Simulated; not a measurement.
**F-AlN-H chair monolayer in a perpendicular field**

Wanted: the out-of-plane response of the F-AlN-H chair monolayer. A positive field points along +c.

Calculated with an electronic-structure code; plane-wave DFT, PBE-D3(BJ), built-in PAW.

**1. Starting point**

The cell holds 4 atoms: 1 H, 1 N, 1 Al and 1 F. Cell: a = 3.168 Å, b = 3.168 Å, c = 21.440 Å, α = 90.0°, β = 90.0°, γ = 120.0°. Vacuum lies along c.

**2. Relaxation**

The starting cell is a guess, so the in-plane lattice and the atoms are relaxed first, with the slab cut off from its images along the normal. The program lengthens the vector along the normal by itself, so c and the volume that it reports differ from the typed ones.

Contents of input.yaml:

```yaml
crystal:
  lattice:
    - [3.168, 0.0, 0.0]
    - [-1.584, 2.7435684792, 0.0]
    - [0.0, 0.0, 21.44]
  atoms:
    - { symbol: H, position: [0.6666666667, 0.3333333333, 0.4197761194] }
    - { symbol: "N", position: [0.6666666667, 0.3333333333, 0.4673507463] }
    - { symbol: Al, position: [0.3333333333, 0.6666666667, 0.4972014925] }
    - { symbol: F, position: [0.3333333333, 0.6666666667, 0.5802238806] }
  periodic: [true, true, false]
kpoints:
  mp_grid: { grid: [12, 12, 1] }
hamiltonian:
  xc: pbe
  dispersion: d3bj
scf:
  occupations: { method: fermi_dirac, width: 0.05 }
  convergence: { dr2_threshold: 1.0e-09 }
relax:
  f_tol: 0.004
  max_steps: 90
  cell: {}
output:
  write_potential: true
  write_density: true
  volumetric_format: npy
```

The run is started by

```console
$ dft run input.yaml --threads 2 --pin off --max-ram 3072MiB --backend cpu --events-out ev --progress --plain --runs-dir out
```

Numbers of over 12 decimals in the logs are rounded to 6 here.

The program printed:

```text
Warning: crystal.periodic: the lattice vector that does not repeat stood 0.000° off the slab's normal, 21.440 Å along it as the deck builds it. The run solves the slab on a vector along the normal, 30.680 Å long, with every atom where it was (on the deck's vector they left 18.00 Å outside them, and the widest stretch free of ions among them is 1.78 Å). A fractional position that the run reports is one of the run's ce [...]
Warning: relax.cell: scf.convergence.dr2_threshold = 1e-9 eV is looser than the 2.21442743761e-10 eV advised for a relaxation that steers and ends on the stress (1e-10 eV for each atom of the cell: 4, times the square of relax.cell.stress_2d_tol = 0.05 N/m over 13.4 Å (the atoms' height at the walk's start and 5 Å past either face), 3.720e-2 GPa, over a crystal's default 0.05). What an SCF threshold leaves in a stress goes as its square root, and in the free energy as the threshold itself, and one threshold admits the most on a small cell: [figures from the program's tests cut] Set scf.convergence.dr2_threshold to 2.21442743761e-10 eV or tighter. [rest of the remark cut]
crystal.periodic: the lattice vector that does not repeat stood 0.000° off the slab's normal, 21.440 Å along it as the deck builds it. The run solves the slab on a vector along the normal, 30.680 Å long, with every atom where it was (on the deck's vector they left 18.00 Å outside them, and the widest stretch free of ions among them is 1.78 Å). A fractional position that the run reports is one of the run's cell, which [...]
Engine: dft, x86_64-unknown-linux-gnu
Pseudopotentials: kind: paw
Pseudopotential: H, paw, valence charge 1, recommended cutoff 420 eV (normal), H.paw
Pseudopotential: N, paw, valence charge 5, recommended cutoff 420 eV (normal), N.paw
Pseudopotential: Al, paw, valence charge 3, recommended cutoff 420 eV (normal), Al.paw
Pseudopotential: F, paw, valence charge 7, recommended cutoff 420 eV (normal), F.paw
Functional definition: PBE
  parameter kappa = 0.804
  parameter beta = 0.066725
  exchange = pbe_x(kappa = kappa, mu = beta*pi^2/3)
  correlation = pbe_c(beta = beta)
Crystal: 4 atoms, lattice volume = 266.659 Å³
Basis set: ecut = 420 eV, 5167 PW (Γ), exchange–correlation on 48×48×432 points (8 copies of the dense FFT grid, shifted against one another)
Bands: 12, of which v1, the nominal top of the filled ones, is band 8 counted from 1 (7 counted from 0)
Symmetry: 6 space group operations
Space group: P3m1 (ITA 156), of the structure as read, at distance tolerance 6.4e-5 Å
k-points: 19 of 144 (time reversal used)
Non-local potential: H, projectors of the file, l = 0: 2, l = 1: 1
Non-local potential: N, projectors of the file, l = 0: 2, l = 1: 2, l = 2: 1
Non-local potential: Al, projectors of the file, l = 0: 2, l = 1: 2, l = 2: 1
Non-local potential: F, projectors of the file, l = 0: 2, l = 1: 2, l = 2: 1
PAW form: soft (Blöchl's): semilocal exchange-correlation on the pseudo side does not see the compensation charge
PAW one-centre angular grid: H, 110 points (default); XC on 64 Gauss nodes
PAW one-centre angular grid: N, 110 points (default); XC on 64 Gauss nodes
PAW one-centre angular grid: Al, 110 points (default); XC on 64 Gauss nodes
PAW one-centre angular grid: F, 110 points (default); XC on 64 Gauss nodes
Initial density: superposition of atomic densities (neutral atoms: chi_scale 0, normalization atom), corrected by the library's trained network
Initial wavefunctions: pseudopotential atomic-orbital guess
Functional: x = pbe(κ = 0.804, μ = 0.219515), c = pbe(β = 0.066725)
SCF iter   1: F=—  HF=-1749.228862 eV  |F-HF|=—  |Δ(HF+E_count)|=         —  Δρ=1.57e-3  dr2=1.88e-2  ethr=1.77e-3  ⟨swp⟩=11.1  Hψ=2199  notcnv=0
preconditioner: auto → none  [insulator: Δε(μ)=2.081 eV  Ē_g=12.330 eV  σ=0.050 eV  W_gap=1.00  n_scr=16 (ndim 8)  ℏωp=9.1 eV  f_vac=0.793  D(μ)=0.00/eV (n_scr^D=0)  ε∞_Penn≈1.5]
SCF iter   2: F=—  HF=-1749.231691 eV  |F-HF|=—  |Δ(HF+E_count)|=   2.83e-3  Δρ=2.22e-3  dr2=1.62e-2  ethr=1.17e-4  ⟨swp⟩=4.4  Hψ=729  notcnv=0
SCF iter   3: F=—  HF=-1749.229034 eV  |F-HF|=—  |Δ(HF+E_count)|=   2.66e-3  Δρ=6.14e-4  dr2=1.34e-3  ethr=1.01e-4  ⟨swp⟩=3.0  Hψ=461  notcnv=0
SCF iter   4: F=—  HF=-1749.229690 eV  |F-HF|=—  |Δ(HF+E_count)|=   6.57e-4  Δρ=2.07e-4  dr2=1.68e-4  ethr=8.39e-6  ⟨swp⟩=2.7  Hψ=607  notcnv=0
SCF iter   5: F=—  HF=-1749.229796 eV  |F-HF|=—  |Δ(HF+E_count)|=   1.06e-4  Δρ=6.65e-5  dr2=8.14e-6  ethr=1.05e-6  ⟨swp⟩=2.8  Hψ=488  notcnv=0
SCF iter   6: F=—  HF=-1749.229634 eV  |F-HF|=—  |Δ(HF+E_count)|=   1.62e-4  Δρ=2.79e-5  dr2=1.87e-6  ethr=5.09e-8  ⟨swp⟩=3.0  Hψ=511  notcnv=0
SCF iter   7: F=—  HF=-1749.229635 eV  |F-HF|=—  |Δ(HF+E_count)|=   9.14e-7  Δρ=7.16e-6  dr2=1.38e-7  ethr=1.17e-8  ⟨swp⟩=2.8  Hψ=422  notcnv=0
SCF iter   8: F=—  HF=-1749.229635 eV  |F-HF|=—  |Δ(HF+E_count)|=   2.74e-7  Δρ=2.89e-6  dr2=7.65e-9  ethr=8.64e-10  ⟨swp⟩=3.3  Hψ=467  notcnv=0
SCF iter   9: F=-1749.229635 eV  HF=-1749.229635 eV  |F-HF|=1.33e-10  |Δ(HF+E_count)|=   1.24e-8  Δρ=2.84e-7  dr2=9.92e-11  ethr=6.25e-12  ⟨swp⟩=11.1  Hψ=1634  notcnv=0
SCF 1 converged in 9 iterations: F = -1749.229635 eV  dr2 = 9.92e-11
  greatest PAW one-centre occupation: 0.932 electrons in one spin orbital (limit 2), on the F atom at site 3 (counted from 0), in its partial waves of l = 0
relax step   1: F+E_penalty+E_count = -1749.22963498 eV  Δ(F+E_penalty+E_count) = +0.000e0 eV  max|allowed force component| = 3.590e0 eV/Å  Δτ_max = 0.0000 Å  P = -0.322 N/m  Ω = 266.659 Å³  fix = [c, alpha, beta]  reactions: c -0.000 N/m  (9 SCF iters, accepted)
Crystal: 4 atoms, lattice volume = 264.737 Å³
Basis set: ecut = 420 eV, 5119 PW (Γ), exchange–correlation on 48×48×432 points (8 copies of the dense FFT grid, shifted against one another)
Initial density: handed on by an earlier stage of this run
Initial wavefunctions: those handed on with the density
iter 1 solved again at ethr=1.61e-4 eV; its pass at ethr=3.10e-3 eV (dr2=2.58e-2 eV) is discarded
SCF iter   1: F=—  HF=-1749.441779 eV  |F-HF|=—  |Δ(HF+E_count)|=         —  Δρ=3.17e-3  dr2=2.69e-2  ethr=1.61e-4  ⟨swp⟩=2.0  Hψ=2067  notcnv=0
preconditioner: auto → none  [insulator: Δε(μ)=2.144 eV  Ē_g=12.197 eV  σ=0.050 eV  W_gap=1.00  n_scr=16 (ndim 8)  ℏωp=9.1 eV  f_vac=0.804  D(μ)=0.00/eV (n_scr^D=0)  ε∞_Penn≈1.6]
SCF iter   2: F=—  HF=-1749.431633 eV  |F-HF|=—  |Δ(HF+E_count)|=   1.01e-2  Δρ=1.54e-3  dr2=3.72e-3  ethr=1.61e-4  ⟨swp⟩=3.6  Hψ=540  notcnv=0
SCF iter   3: F=—  HF=-1749.431671 eV  |F-HF|=—  |Δ(HF+E_count)|=   3.79e-5  Δρ=9.76e-4  dr2=2.57e-3  ethr=2.33e-5  ⟨swp⟩=2.3  Hψ=590  notcnv=0
[...]
SCF iter   6: F=—  HF=-1749.489017 eV  |F-HF|=—  |Δ(HF+E_count)|=   3.51e-4  Δρ=2.91e-5  dr2=6.62e-7  ethr=2.93e-7  ⟨swp⟩=2.7  Hψ=419  notcnv=0
SCF iter   7: F=—  HF=-1749.489018 eV  |F-HF|=—  |Δ(HF+E_count)|=   1.50e-6  Δρ=1.01e-5  dr2=2.54e-7  ethr=4.14e-9  ⟨swp⟩=3.2  Hψ=464  notcnv=0
SCF iter   8: F=—  HF=-1749.489018 eV  |F-HF|=—  |Δ(HF+E_count)|=   3.80e-8  Δρ=2.64e-6  dr2=1.32e-8  ethr=1.59e-9  ⟨swp⟩=2.5  Hψ=408  notcnv=0
SCF iter   9: F=-1749.489018 eV  HF=-1749.489018 eV  |F-HF|=2.36e-10  |Δ(HF+E_count)|=  1.22e-10  Δρ=4.28e-7  dr2=2.48e-10  ethr=6.25e-12  ⟨swp⟩=8.8  Hψ=1805  notcnv=0
SCF 3 converged in 9 iterations: F = -1749.489018 eV  dr2 = 2.48e-10
  greatest PAW one-centre occupation: 0.933 electrons in one spin orbital (limit 2), on the F atom at site 3 (counted from 0), in its partial waves of l = 0
relax step   3: F+E_penalty+E_count = -1749.48901826 eV  Δ(F+E_penalty+E_count) = -5.811e-2 eV  max|allowed force component| = 1.366e0 eV/Å  Δτ_max = 0.0863 Å  P = -0.100 N/m  Ω = 264.200 Å³  energy of the carried Pulay correction = +1.579e-3 eV  fix = [c, alpha, beta]  reactions: c -0.000 N/m  (9 SCF iters, accepted)
[...]
relax step   4: F+E_penalty+E_count = -1749.51419275 eV  Δ(F+E_penalty+E_count) = -2.517e-2 eV  max|allowed force component| = 7.150e-2 eV/Å  Δτ_max = 0.0303 Å  P = +0.003 N/m  Ω = 263.828 Å³  energy of the carried Pulay correction = +1.819e-3 eV  fix = [c, alpha, beta]  reactions: c +0.000 N/m  (8 SCF iters, accepted)
[...]
relax step   5: F+E_penalty+E_count = -1749.51417357 eV  Δ(F+E_penalty+E_count) = +1.917e-5 eV  max|allowed force component| = 8.527e-2 eV/Å  Δτ_max = 0.0019 Å  P = -0.045 N/m  Ω = 263.821 Å³  energy of the carried Pulay correction = +1.823e-3 eV  fix = [c, alpha, beta]  (7 SCF iters, rejected (line search))
[...]
relax step   6: F+E_penalty+E_count = -1749.51425854 eV  Δ(F+E_penalty+E_count) = -6.579e-5 eV  max|allowed force component| = 3.969e-3 eV/Å  Δτ_max = 0.0010 Å  P = -0.009 N/m  Ω = 263.815 Å³  energy of the carried Pulay correction = +1.827e-3 eV  fix = [c, alpha, beta]  reactions: c -0.000 N/m  (7 SCF iters, accepted)
[...]
relax step   7: F+E_penalty+E_count = -1749.51257217 eV  Δ(F+E_penalty+E_count) = +1.686e-3 eV  max|allowed force component| = 4.403e-3 eV/Å  Δτ_max = 0.0000 Å  P = -0.062 N/m  Ω = 263.815 Å³  fix = [c, alpha, beta]  reactions: c -0.000 N/m  stress off target by 6.16e-2 N/m on what of the cell is left free  SCF on the basis re-selected at this cell (its energy is not comparable with the rows above)  (5 SCF iters)
[...]
relax step   8: F+E_penalty+E_count = -1749.51269640 eV  Δ(F+E_penalty+E_count) = -1.242e-4 eV  max|allowed force component| = 1.510e-3 eV/Å  Δτ_max = 0.0002 Å  P = -0.022 N/m  Ω = 263.640 Å³  energy of the carried Pulay correction = +1.095e-4 eV  fix = [c, alpha, beta]  reactions: c -0.000 N/m  (5 SCF iters, accepted)
iter 1 solved again at ethr=2.06e-7 eV; its pass at ethr=3.10e-3 eV (dr2=3.30e-5 eV) is discarded
SCF iter   1: F=—  HF=-1749.512897 eV  |F-HF|=—  |Δ(HF+E_count)|=         —  Δρ=5.54e-6  dr2=3.92e-8  ethr=2.06e-7  ⟨swp⟩=5.6  Hψ=3182  notcnv=0
preconditioner: auto → none  [insulator: Δε(μ)=3.052 eV  Ē_g=12.706 eV  σ=0.050 eV  W_gap=1.00  n_scr=16 (ndim 8)  ℏωp=9.1 eV  f_vac=0.806  D(μ)=0.00/eV (n_scr^D=0)  ε∞_Penn≈1.5]
SCF iter   2: F=—  HF=-1749.512550 eV  |F-HF|=—  |Δ(HF+E_count)|=   3.47e-4  Δρ=5.11e-6  dr2=5.50e-8  ethr=2.45e-10  ⟨swp⟩=4.6  Hψ=620  notcnv=0
SCF iter   3: F=—  HF=-1749.512550 eV  |F-HF|=—  |Δ(HF+E_count)|=   1.24e-8  Δρ=1.88e-6  dr2=3.47e-9  ethr=2.45e-10  ⟨swp⟩=2.1  Hψ=310  notcnv=0
SCF iter   4: F=—  HF=-1749.512550 eV  |F-HF|=—  |Δ(HF+E_count)|=  6.63e-10  Δρ=1.19e-6  dr2=1.53e-9  ethr=2.17e-11  ⟨swp⟩=2.6  Hψ=386  notcnv=0
SCF iter   5: F=-1749.512550 eV  HF=-1749.512550 eV  |F-HF|=2.21e-10  |Δ(HF+E_count)|=  4.98e-10  Δρ=2.19e-7  dr2=2.73e-10  ethr=6.25e-12  ⟨swp⟩=14.3  Hψ=1944  notcnv=0
SCF 9 converged in 5 iterations: F = -1749.512550 eV  dr2 = 2.73e-10
relax step   9: F+E_penalty+E_count = -1749.51254966 eV  Δ(F+E_penalty+E_count) = +1.467e-4 eV  max|allowed force component| = 1.505e-3 eV/Å  Δτ_max = 0.0000 Å  P = -0.023 N/m  Ω = 263.640 Å³  fix = [c, alpha, beta]  reactions: c -0.000 N/m  stress off target by 2.31e-2 N/m on what of the cell is left free  SCF on the basis re-selected at this cell (its energy is not comparable with the rows above)  (5 SCF iters)
basis re-selected at this cell: Δ(F+E_penalty+E_count) = +1.467e-4 eV, ΔP = -0.002 N/m vs the last step (what re-selecting the basis moved, of the pressure what is left beyond the Pulay correction that the steps carried, after the strain that the cell walked since its last selection, with what the two solves' SCF thresholds leave and, on support functions, any second-order correction that the steps lacked; it is no m [...]
WARN: The output density's exchange-correlation potential varies sharply where the density is thin. Do not read a vacuum level from v_tot or v_xc, or from such a field of the output density. On a cell that repeats whose density bears no net charge and no dipole along the vacuum's axis use v_es (v_loc + v_h of the components); under efield.dipole_correction with no amplitude use v_es + v_field, which holds any externa [...]
SCF converged after 5 iterations
Free energy (F): -1749.512550 eV
Harris-Foulkes:  -1749.512550 eV  (|F-HF|=2.21e-10)
Internal energy: -1749.512550 eV  (E = F + TS)
E sigma→0 (E₀):  -1749.512550 eV
Fermi energy:    -6.145121 eV
--- Per-component energies (eV) ---
  E_band       = -216.399965
  E_kinetic    = 378.378691
  E_local      = -17842.103918  (includes V_loc(G=0)·N_el)
  E_nonlocal   = 130.336593
  E_hartree    = 8713.604434
  E_xc         = -189.420755
  E_vxc        = -220.120943  (∫ρ·V_xc dr)
  E_paw        = -796.292551  (= ΣΔE_a)
  E_vpaw       = -90.099433  (= ΣTr[D̂ρ^β])
  E_aug_tail   = 0.000868  (compensation charges beyond the density's cutoff)
  E_ewald      = 7856.301604
  E_disp       = -0.317517  (pairwise vdW)
  E_smearing   = -0.000000  (= −TS)
  E_closure    = -0.000000  (closes the sum)
  Σ components = -1749.512550   (vs F -1749.512550, Δ=0.00e0)
--- Forces (eV/Å), atoms counted from 1 ---
  atom   1  H      0.00000000     0.00000000     0.00151609
  atom   2  N      0.00000000    -0.00000000     0.00006155
  atom   3  Al     0.00000000     0.00000000    -0.00076310
  atom   4  F      0.00000000    -0.00000000    -0.00077024
  max |Σ_I F_I| component: 4.43e-5 eV/Å
--- 2D stress c σ (N/m, compression-positive) ---
       -0.023135      -0.000000      -0.000000
       -0.000000      -0.023135       0.000000
       -0.000000       0.000000      -0.000000
  P = ½ c Tr σ = -0.0231 N/m
--- Band table (eV; the first three rows and the last of 19) ---
  k-point 0: bands = [... 4 lower, -8.2040, -8.2040, -7.7392, -7.7392, -4.6868 (-4.6868°), -3.3882, -2.5680, -1.5900]
  k-point 1: bands = [... 4 lower, -8.5119, -8.2755, -7.8570, -7.7454, -4.5110 (-4.5111°), -3.2375, -2.3856, -1.3688]
  k-point 2: bands = [... 4 lower, -9.0836, -8.4549, -8.1002, -7.7714, -4.0682 (-4.0682°), -2.8053, -1.9109, -0.8166]
  k-point 18: bands = [... 4 lower, -11.0889, -9.1739, -8.5516, -8.4760, 0.5607, 0.5810, 0.6357, 1.6599]
  ° read free of the cell's end (the report's vacuum.weakly_bound_levels)
--- Relaxed structure (7 steps of the walk, 6 accepted, 2 SCFs on fresh bases) ---
  F+E_penalty+E_count = -1749.51254966 eV   max|allowed force component| = 1.505e-3 eV/Å   (the final SCF, on the basis selected at the relaxed cell)
  cell:  # Å, volume = 263.6399 Å³
    - [3.150015, 0, 0]
    - [-1.575007, 2.727993, 0]
    - [0, 0, 30.680000000256]
  atoms:
    - { symbol: H, position: [0.666667, 0.333333, 0.294030] }
    - { symbol: N, position: [0.666667, 0.333333, 0.327501] }
    - { symbol: Al, position: [0.333333, 0.666667, 0.349059] }
    - { symbol: F, position: [0.333333, 0.666667, 0.402291] }
```

The job ended after 46 s (2 threads of Intel Xeon 6975P-C (Granite Rapids), shared host; peak memory 0.52 GiB; 42 s of CPU time).

Step by step:

```
step  energy less that of the first step (eV)  largest force component (eV/Å)  volume (Å³)
   1                                   0.0000                          3.5903       266.66
   2                                  -0.2013                          2.0502       264.74
   3                                  -0.2594                          1.3665       264.20
   4                                  -0.2846                          0.0715       263.83
   5                                  -0.2845                          0.0853       263.82
   6                                  -0.2846                          0.0040       263.81
  7*                                  -0.2829                          0.0044       263.81
   8                                  -0.2831                          0.0015       263.64
  9*                                  -0.2829                          0.0015       263.64
```

Relaxation steps marked * repeat the geometry before them on a plane-wave basis chosen anew for their cell, so energy and pressure can jump there. Relaxation step 5 was tried and not accepted.

The run keeps the 6 symmetry operations that it works with, so distortions that break them were not tested.

```
cell as run  before  after  change
      a (Å)   3.168  3.150  -0.6 %
      b (Å)   3.168  3.150  -0.6 %
```

The atoms that moved most (Å, along periodic axes as changes of fractional coordinates times the final cell, across vacuum about the mean position):

```
atom     dx     dy      dz  length
  F4  0.000  0.000  -0.098   0.098
 Al3  0.000  0.000   0.049   0.049
  N2  0.000  0.000   0.028   0.028
  H1  0.000  0.000   0.021   0.021
```

The relaxed structure:

```xyz
4
Lattice="3.1500 0.0000 0.0000 -1.5750 2.7280 0.0000 0.0000 0.0000 30.6800" Properties=species:S:1:pos:R:3
H     1.5750    0.9093    9.0208
N     1.5750    0.9093   10.0477
Al    0.0000    1.8187   10.7091
F     0.0000    1.8187   12.3423
```

This step gave:

- gap on the k-mesh: 3.052 eV

The lattice constant a goes from 3.168 to 3.150 Å.

(Continued in part 2 of 3.)

[Logs are printed without paths, hosts, clocks, repeated set-up lines and the standing remarks that a program may print on its own settings, such as how far it seeks lower states.]

[Hosts, paths, dates, database ids (printed as entryN), source tags and the programs' standing remarks are cut or masked in the printed files.]

[Maps of the electrostatic potential energy from the program leave out the sawtooth potential of an applied field or a dipole correction, so their vacuum need not be flat; planar profiles and work functions include it.]
